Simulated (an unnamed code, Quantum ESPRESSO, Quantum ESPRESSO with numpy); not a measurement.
# LuBi (invented, zincblende type): Seebeck coefficient, 900 K against n-type doping, fitted and tested on a withheld row

System: LuBi (invented, zincblende type), 1 Lu and 1 Bi in the cell, space group F-43m. Cell as run: a = 4.860, b = 4.860, c = 4.860 Å, angles 60.0, 60.0, 60.0°, 2 atoms.

Method: DFT PBEsol, scalar-relativistic, plane waves, PseudoDojo norm-conserving pseudopotentials (Quantum ESPRESSO 7.5 and the unnamed code). Semilocal functionals usually give gaps that are too small, and light masses that are too light along with them. Spin–orbit coupling is left out, which can shift and split bands of the heavier elements. The structure was built on a prototype and is not known to exist; its stability against other structures was not tested.

Boltzmann transport in rigid bands with a constant relaxation time, without phonon drag. Mean of the diagonal.

Computed values, one withheld:

```
n-type doping (cm⁻³)  Seebeck coefficient, 900 K (μV/K)
            1.000e17                             -669.3
            1.000e18                             -736.5
            3.000e18                             -654.0
            1.000e19                                  ?
            3.000e19                             -457.7
            1.000e20                             -355.3
            3.000e20                             -264.2
            1.000e21                             -171.5
```

Choose a law, fit it, and give the withheld Seebeck coefficient, 900 K (n-type doping = 1.000e19 cm⁻³).

**Law.** For a non-degenerate semiconductor the Seebeck coefficient moves by (k/e) ln 10 = 198 μV/K for each decade of carriers, a straight line in log10 n. Only rows with |S| over 200 μV/K (a picked bound, near the onset of degeneracy) and past any maximum of |S| are used. In symbols, S = c0 + c1 log10 n, with Seebeck coefficient, 900 K in μV/K.

**Fit.** Least squares on 4 rows: the means are 19.6077 for log10 n and -432.8 for the value; the sums about the means are Sxx = 2.20515 and Sxy = 430.332. So c1 = Sxy/Sxx = 195.149 and c0 = -432.8 − c1 × 19.6077 = -4259.24.

```
n-type doping (cm⁻³)  log10 n  computed      fit  computed − fit
            3.000e18   18.477    -654.0  -653.47           -0.53
            3.000e19   19.477    -457.7  -458.32            0.62
            1.000e20       20    -355.3  -356.26            0.96
            3.000e20   20.477    -264.2  -263.17           -1.03
```

The slope is 195 μV/K a decade, 98 % of the non-degenerate 198.

**Prediction.** At n-type doping = 1.000e19 cm⁻³, log10 n = 19, so the law predicts -551.41 μV/K. The computed value is -551.9 μV/K, 0.49 below the prediction (0.1 % of it). The row lies between fitted rows, so this is an interpolation. The miss is smaller than the rms residual of the fit, 0.81.

Measured cost of this study's runs, whether or not they are used above (Quantum ESPRESSO's pw.x, PBEsol, LuBi, 2 atoms, cutoff 100 Ry), all on 4 MPI ranks of Arm Neoverse V1, shared host:

| run | k-mesh | dense mesh | runs | wall time |
| --- | --- | --- | --- | --- |
| SCF | 4×4×4 | – | 1 | 15 s |
| cell relaxation | 8×8×8 | – | 1 | 11 min |
| SCF | 8×8×8 | – | 1 | 35 s |
| states at fixed density | 16×16×16 | 16×16×16 | 1 | 79 s |
| bands at fixed density | – | – | 2 | 28 to 99 s each |

Each time is that of one step. Some steps read the files of earlier runs, which need not all be listed here.

[Launcher and loader lines and one remark on files are left out of these logs.]

[Logs are printed without paths, hosts, clocks, repeated set-up lines and the standing remarks that a program may print on its own settings, such as how far it seeks lower states.]

[Hosts, paths, dates, database ids (printed as entryN), source tags and the programs' standing remarks are cut or masked in the printed files.]
